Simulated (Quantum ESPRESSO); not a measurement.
# LaP (invented, zincblende type): band edges, effective masses and transport

Aim: where do the bands of LaP (invented, zincblende type) have their extrema, how heavy are electrons and holes, and what Seebeck coefficient follows?

Calculated with Quantum ESPRESSO 7.5; DFT PBE, scalar-relativistic, plane waves, SSSP efficiency pseudopotentials.

This is a report of a sequence of runs, with most program output left out.

**1. Starting point**

It takes space group F-43m (No. 216, cubic). The conventional cell has a = 7.321 Å, b = 7.321 Å, c = 7.321 Å, α = 90.00°, β = 90.00°, γ = 90.00°. La has 4 P at 3.17 Å nearest. P has 4 La at 3.17 Å nearest. Farther neighbours are not listed.

**2. A first look on a coarse mesh**

A cheap first run: it tells metal from semiconductor and sets the mesh and the occupations of what follows.

probe.in reads:

```
&control
   calculation = 'scf'
   prefix = 'x'
   outdir = './tmp'
   pseudo_dir = './pseudo'
   tprnfor = .true.
   tstress = .true.
   verbosity = 'high'
/
&system
   ibrav = 0
   nat = 2
   ntyp = 2
   ecutwfc = 45.0
   ecutrho = 360.0
   occupations = 'smearing'
   smearing = 'gaussian'
   degauss = 0.01
/
&electrons
   conv_thr = 1.0d-07
   mixing_beta = 0.7
   electron_maxstep = 100
/
ATOMIC_SPECIES
 La    138.9055  La.upf
 P      30.9738  P.upf
CELL_PARAMETERS angstrom
     0.000000000    3.660400000    3.660400000
     3.660400000    0.000000000    3.660400000
     3.660400000    3.660400000    0.000000000
ATOMIC_POSITIONS crystal
 La     0.000000000   0.000000000   0.000000000
 P      0.250000000   0.250000000   0.250000000
K_POINTS automatic
 4 4 4 0 0 0
```

On the command line:

```console
$ OMP_NUM_THREADS=1 mpirun -n 4 pw.x -nk 4 -in probe.in > probe.out
```

Wall time 21 s (4 MPI ranks of Arm Neoverse V2, shared host); peak memory 0.26 GiB.

A gap read on the k-mesh alone can miss the band edges.

This step gave:

* free energy: -6427.0937 eV
* energy per atom: -3213.5469 eV
* volume per atom: 49.04 Å³
* pressure: -7.798 GPa
* gap on the ground-state mesh: 1.416 eV

The cell starts stretched (-7.8 GPa), and the mesh shows a gap of 1.42 eV.

**3. Relaxing the structure**

Band edges move by tens of meV for each per cent of volume, so cell and ions are relaxed before anything is read from the bands.

relax.in reads:

```
&control
   calculation = 'vc-relax'
   prefix = 'x'
   outdir = './tmp'
   pseudo_dir = './pseudo'
   tprnfor = .true.
   tstress = .true.
   forc_conv_thr = 2.0d-05
   etot_conv_thr = 1.0d-07
   nstep = 40
/
&system
   ibrav = 0
   nat = 2
   ntyp = 2
   ecutwfc = 45.0
   ecutrho = 360.0
   occupations = 'fixed'
   nbnd = 10
/
&electrons
   conv_thr = 1.0d-11
   mixing_beta = 0.7
   electron_maxstep = 100
/
&ions
/
&cell
   press_conv_thr = 0.1
/
ATOMIC_SPECIES
 La    138.9055  La.upf
 P      30.9738  P.upf
CELL_PARAMETERS angstrom
     0.000000000    3.660400000    3.660400000
     3.660400000    0.000000000    3.660400000
     3.660400000    3.660400000    0.000000000
ATOMIC_POSITIONS crystal
 La     0.000000000   0.000000000   0.000000000
 P      0.250000000   0.250000000   0.250000000
K_POINTS automatic
 6 6 6 0 0 0
```

On the command line:

```console
$ OMP_NUM_THREADS=1 mpirun -n 4 pw.x -nk 4 -in relax.in > relax.out
```

The job ended after 4.5 min (4 MPI ranks; peak memory 0.27 GiB).

Relaxation path:

```
step  energy less that of the first step (eV)  largest force (eV/Å)  volume (Å³)
   1                                   0.0000                0.0000        98.09
   2                                  -0.1816                0.0000        94.24
   3                                  -0.4197                0.0000        88.66
   4                                  -0.6790                0.0000        80.71
   5                                  -0.7701                0.0000        70.18
   6                                  -0.7843                0.0000        73.20
   7                                  -0.7846                0.0000        72.82
   8                                  -0.7846                0.0000        72.81
   9                                  -0.7841                0.0000        72.81
```

```
conventional cell, symmetrised  before  after   change
                         a (Å)   7.321  6.628   -9.5 %
                         b (Å)   7.321  6.628   -9.5 %
                         c (Å)   7.321  6.628   -9.5 %
              volume (Å³/atom)   49.04  36.40  -25.8 %
```

Final coordinates:

```
La P
1.0
     0.00000    3.31420    3.31420
     3.31420    0.00000    3.31420
     3.31420    3.31420    0.00000
La P
1 1
Direct
  0.00000 0.00000 0.00000
  0.25000 0.25000 0.25000
```

Numbers from this step:

```
free energy                  : -6427.8773 eV
energy per atom              : -3213.9387 eV
volume per atom              : 36.40 Å³
pressure                     : -0.005 GPa
gap on the ground-state mesh : 1.548 eV
```

The cell shrank by 25.8 % in volume.

**4. Ground state**

The self-consistent density of the unstrained cell, on which its band runs build.

scf.in reads:

```
&control
   calculation = 'scf'
   prefix = 'x'
   outdir = './tmp'
   pseudo_dir = './pseudo'
   tprnfor = .true.
   tstress = .true.
/
&system
   ibrav = 0
   nat = 2
   ntyp = 2
   ecutwfc = 45.0
   ecutrho = 360.0
   occupations = 'fixed'
   nbnd = 10
/
&electrons
   conv_thr = 1.0d-12
   mixing_beta = 0.7
   electron_maxstep = 100
/
ATOMIC_SPECIES
 La    138.9055  La.upf
 P      30.9738  P.upf
CELL_PARAMETERS angstrom
     0.000000000    3.314204401    3.314204401
     3.314204401    0.000000000    3.314204401
     3.314204401    3.314204401    0.000000000
ATOMIC_POSITIONS crystal
 La     0.000000000   0.000000000   0.000000000
 P      0.250000000   0.250000000   0.250000000
K_POINTS automatic
 6 6 6 0 0 0
```

On the command line:

```console
$ OMP_NUM_THREADS=1 mpirun -n 4 pw.x -nk 4 -in scf.in > scf.out
```

Run time: 28 s. Hardware: 4 MPI ranks; peak memory 0.2 GiB.

At this level the gap is 1.55 eV on the k-mesh of the self-consistent run, which can miss the band edges.

**5. Band mesh and path**

A mesh of 18×18×18 points at fixed density shows where the extrema lie and feeds the interpolation.

nscf.in reads:

```
&control
  verbosity = 'high'
   calculation = 'nscf'
   prefix = 'x'
   outdir = './tmp'
   pseudo_dir = './pseudo'
/
&system
  nbnd = 16
   ibrav = 0
   nat = 2
   ntyp = 2
   ecutwfc = 45.0
   ecutrho = 360.0
   occupations = 'fixed'
/
&electrons
  diago_full_acc = .true.
  diago_thr_init = 1.0d-9
   conv_thr = 1.0d-12
   mixing_beta = 0.7
   electron_maxstep = 100
/
ATOMIC_SPECIES
 La    138.9055  La.upf
 P      30.9738  P.upf
CELL_PARAMETERS angstrom
     0.000000000    3.314204401    3.314204401
     3.314204401    0.000000000    3.314204401
     3.314204401    3.314204401    0.000000000
ATOMIC_POSITIONS crystal
 La     0.000000000   0.000000000   0.000000000
 P      0.250000000   0.250000000   0.250000000
K_POINTS automatic
 18 18 18 0 0 0
```

On the command line:

```console
$ OMP_NUM_THREADS=1 mpirun -n 4 pw.x -nk 4 -in nscf.in > nscf.out
```

It took 52 s on 4 MPI ranks; peak memory 0.19 GiB.

Numbers from this step:

```
gap on the band mesh : 1.523 eV
```

**6. Bands along a path**

The levels are followed along a path through the zone.

A path through the symmetry points, for the eye.

bands.in, as its differences from nscf.in of step 5:

```diff
@@ -2,3 +2,3 @@
   verbosity = 'high'
-   calculation = 'nscf'
+   calculation = 'bands'
    prefix = 'x'
@@ -33,3 +33,12 @@
  P      0.250000000   0.250000000   0.250000000
-K_POINTS automatic
- 18 18 18 0 0 0
+K_POINTS crystal
+ 50
+   0.000000000  0.000000000  0.000000000 1
+  -0.062500000 -0.062500000  0.000000000 1
+  -0.125000000 -0.125000000  0.000000000 1
+  -0.187500000 -0.187500000  0.000000000 1
+  -0.250000000 -0.250000000  0.000000000 1
+  -0.312500000 -0.312500000  0.000000000 1
+  -0.375000000 -0.375000000  0.000000000 1
+  -0.437500000 -0.437500000  0.000000000 1
+      [... 42 more points cut here ...]
```

On the command line:

```console
$ OMP_NUM_THREADS=1 mpirun -n 4 pw.x -nk 4 -in bands.in > bands.out
```

The job ended after 15 s (4 MPI ranks; peak memory 0.19 GiB).

Electronic bands along the path, in eV, zero at the Fermi or highest occupied level of the dense run; v1 is the highest filled band, c1 the lowest empty one:

```
    point     v3     v2     v1    c1    c2    c3    c4
        Γ  -1.22  -1.22  -1.22  1.77  2.87  2.87  2.87
  halfway  -1.73  -0.72  -0.72  1.85  2.59  2.83  2.93
        X  -1.89  -0.01  -0.01  1.62  2.60  2.79  2.89
  halfway  -1.78  -0.10  -0.08  1.58  2.61  2.77  2.89
        U  -1.49  -0.36  -0.27  1.53  2.69  2.71  2.88
jump to K  -1.49  -0.36  -0.27  1.53  2.69  2.71  2.88
  halfway  -1.40  -0.93  -0.90  2.41  2.46  2.69  2.88
        Γ  -1.22  -1.22  -1.22  1.77  2.87  2.87  2.87
  halfway  -1.40  -1.01  -1.01  2.40  2.63  2.63  2.83
        L  -1.09  -0.83  -0.83  2.48  2.69  2.71  2.71
  halfway  -1.05  -0.98  -0.47  1.98  2.61  2.75  2.83
        W  -1.13  -0.96   0.00  1.52  2.56  2.77  2.86
  halfway  -1.66  -0.33   0.00  1.57  2.58  2.77  2.87
        X  -1.89  -0.01  -0.01  1.62  2.60  2.79  2.89
```

On this path the gap is direct, 1.52 eV, with the valence top at W and the conduction bottom at W.

**7. Locating the extrema**

An extremum need not lie on a mesh point. Small steps around each candidate give slope and curvature, and a Newton step moves towards the true extremum.

bands.in, as its differences from that of step 6:

```diff
@@ -34,11 +34,11 @@
 K_POINTS crystal
- 50
-   0.000000000  0.000000000  0.000000000 1
-  -0.062500000 -0.062500000  0.000000000 1
-  -0.125000000 -0.125000000  0.000000000 1
-  -0.187500000 -0.187500000  0.000000000 1
-  -0.250000000 -0.250000000  0.000000000 1
-  -0.312500000 -0.312500000  0.000000000 1
-  -0.375000000 -0.375000000  0.000000000 1
-  -0.437500000 -0.437500000  0.000000000 1
-      [... 42 more points cut here ...]
+ 76
+   0.000000000  0.388888889 -0.388888889 1
+   0.000000000  0.412945150 -0.364832628 1
+   0.024056261  0.388888889 -0.364832628 1
+   0.024056261  0.412945150 -0.388888889 1
+   0.017010345  0.405899234 -0.354868198 1
+  -0.017010345  0.405899234 -0.388888889 1
+   0.017010345  0.422909580 -0.371878543 1
+  -0.017010345  0.388888889 -0.371878543 1
+      [... 68 more points cut here ...]
```

Run time: 22 s. Hardware: 4 MPI ranks; peak memory 0.19 GiB.

**8. Search between mesh points**

bands.in, as its differences from that of step 7:

```diff
@@ -35,10 +35,10 @@
  76
-   0.000000000  0.388888889 -0.388888889 1
-   0.000000000  0.412945150 -0.364832628 1
-   0.024056261  0.388888889 -0.364832628 1
-   0.024056261  0.412945150 -0.388888889 1
-   0.017010345  0.405899234 -0.354868198 1
-  -0.017010345  0.405899234 -0.388888889 1
-   0.017010345  0.422909580 -0.371878543 1
-  -0.017010345  0.388888889 -0.371878543 1
+   0.000000000  0.386903073 -0.386903073 1
+   0.000000000  0.394921826 -0.378884319 1
+   0.008018754  0.386903073 -0.378884319 1
+   0.008018754  0.394921826 -0.386903073 1
+   0.005670115  0.392573188 -0.375562842 1
+  -0.005670115  0.392573188 -0.386903073 1
+   0.005670115  0.398243303 -0.381232957 1
+  -0.005670115  0.386903073 -0.381232957 1
       [... 68 more points cut here ...]
```

The job ended after 22 s (4 MPI ranks; peak memory 0.19 GiB; 88 s of CPU time).

**9. Effective masses**

Central differences along 13 directions give the curvature at each extremum. Two step lengths are used, which the caption names.

bands.in, as its differences from that of step 8:

```diff
@@ -34,11 +34,11 @@
 K_POINTS crystal
- 76
-   0.000000000  0.386903073 -0.386903073 1
-   0.000000000  0.394921826 -0.378884319 1
-   0.008018754  0.386903073 -0.378884319 1
-   0.008018754  0.394921826 -0.386903073 1
-   0.005670115  0.392573188 -0.375562842 1
-  -0.005670115  0.392573188 -0.386903073 1
-   0.005670115  0.398243303 -0.381232957 1
-  -0.005670115  0.386903073 -0.381232957 1
-      [... 68 more points cut here ...]
+ 212
+   0.000000000  0.386233361 -0.386233361 1
+   0.000000000  0.407332242 -0.365134481 1
+   0.021098881  0.386233361 -0.365134481 1
+   0.021098881  0.407332242 -0.386233361 1
+   0.014919161  0.401152523 -0.356395038 1
+  -0.014919161  0.401152523 -0.386233361 1
+   0.014919161  0.416071684 -0.371314200 1
+  -0.014919161  0.386233361 -0.371314200 1
+      [... 204 more points cut here ...]
```

Wall time 61 s (4 MPI ranks); peak memory 0.19 GiB.

Numbers from this step:

| Property | Result |
| --- | --- |
| gap | 1.522 eV |
| least direct gap at the extrema | 1.522 eV |

Principal masses from central differences at 0.008 and 0.03 1/Å; none where several bands meet, where no mass tensor could be fitted or where the gap at the point is too small for a parabola; 0.04 and 0.08 1/Å away from Γ, extrapolated to zero step, since the plane-wave count jumps with k; further search points (duplicates, points on the flank of a listed extremum, points without a mass tensor) are left out. Band extrema:

```
      band              point      k1      k2       k3  valleys in the zone  degeneracy  E - E_VBM (eV)  direct gap there (eV)  m1 (m_e)  m2 (m_e)  m3 (m_e)  DOS mass of one valley (m_e)  conductivity mass (m_e)  non-parabolicity (1/eV)
conduction    (0,-0.61,-0.39)       0  0.3862  -0.3862                   12           1           1.523                  1.753     0.498     0.694      5.91                          1.27                    0.829                        -
conduction                  W    0.25    -0.5    -0.25                    6           1           1.522                  1.522      1.34      1.34      3.64                          1.87                      1.7                        -
   valence  (0.24,-0.5,-0.26)  0.2436    -0.5  -0.2564                   12           1               0                  1.522     0.783     0.791        51                          3.16                     1.17                        -
```

Cartesian directions of the cell. Directional masses, by row:

```
      band              point  branch from the edge  offset from the edge (eV)  m along 100 (m_e)  m along 010 (m_e)  m along 001 (m_e)  m along 110 (m_e)  m along 101 (m_e)  m along 011 (m_e)  m along 111 (m_e)
conduction    (0,-0.61,-0.39)                     1                          0              0.498               1.24               1.24              0.711              0.711               5.91               1.28
conduction                  W                     1                          0               1.34               3.64               1.34               1.96               1.34               1.96                1.7
   valence  (0.24,-0.5,-0.26)                     1                          0              0.791               50.3              0.783               1.56              0.787               1.54               1.17
```

The refined gap is 1.522 eV, 26 meV under the value on the ground-state mesh, which misses an extremum. Spin–orbit coupling is left out, and with these heavy atoms it can move the edges and change the masses.

(Continued in part 2 of 2.)

[Launcher and loader lines and one remark on files are left out of these logs.]

[Logs are printed without paths, hosts, clocks, repeated set-up lines and the standing remarks that a program may print on its own settings, such as how far it seeks lower states.]

[Hosts, paths, dates, database ids (printed as entryN), source tags and the programs' standing remarks are cut or masked in the printed files.]
